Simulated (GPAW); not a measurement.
Entries from a set of simulations; values are calculated unless marked as measured.

### SbBr3 monolayer in an electric field

The cell holds 8 atoms: 6 Br and 2 Sb. Its edges and angles: a = 7.205 Å, b = 7.205 Å, c = 19.307 Å, α = 90.0°, β = 90.0°, γ = 120.0°. Vacuum lies along c.

```xyz
8
Lattice="7.2045 0.0000 0.0000 -3.6023 6.2393 0.0000 0.0000 0.0000 19.3067" Properties=species:S:1:pos:R:3
Br    4.6223    0.0000    8.0000
Br   -2.3111    4.0030    8.0000
Br    1.2911    2.2363    8.0000
Sb    0.0000    4.1595    9.6533
Sb    3.6023    2.0798    9.6533
Br    2.5822    0.0000   11.3067
Br   -1.2911    2.2363   11.3067
Br    2.3111    4.0030   11.3067
```

```yaml
method: GPAW, PAW setups; slab in vacuum (and 2 further levels or steps)
program: GPAW 26.7.0
settings_of_one_run: mode pw, cutoff 400 eV, PBE, k mesh (6, 6), fermi-dirac smearing, smearing width 0.05 eV, nbands 160, dipole on, probe 5.8 Å, vac 8 Å
cost: 9 runs, 42 min in all on 1 thread of AMD EPYC 9B45 (Zen 5), shared host (the runs of this entry)
notes: The layer’s cell and atoms come from the relaxation; spin-orbit coupling and temperature are left out.
work_function_both_faces_fermi_level_placed_in_the_gap_by_the_smearing: 5.37 eV
ionisation_energy_from_the_upper_face_highest_filled_level_on_the_mesh: 6.82 eV
electron_affinity_from_the_upper_face_lowest_empty_kohn_sham_level_on_the_mesh: 4.32 eV
dipole_along_the_normal: -0.00102 e Å
induced_dipole_per_field: 1.21 e Å per V/Å
out_of_plane_polarisability_per_area_alpha_eps_0_a: 4.86 Å
```

The field induces 1.21 e Å per V/Å, a polarisable thickness α/(ε0 A) of 4.86 Å beside 3.31 Å between the outermost nuclei. A perfect conductor would give the distance between its two image planes; a dielectric of thickness t gives t(1 - 1/ε). The levels nearest the Fermi level on the mesh lie 2.50 eV apart, so the slab is gapped there: the smearing puts the Fermi level inside the gap, and from either face the ionisation energy is the work function plus 1.4 eV. Both are Kohn-Sham levels on the mesh, and semilocal gaps are too small, so the affinity tends to come out too large and the ionisation energy too small.

[Logs are printed without paths, hosts, clocks, repeated set-up lines and the standing remarks that a program may print on its own settings, such as how far it seeks lower states.]

[Hosts, paths, dates, database ids (printed as entryN), source tags and the programs' standing remarks are cut or masked in the printed files.]
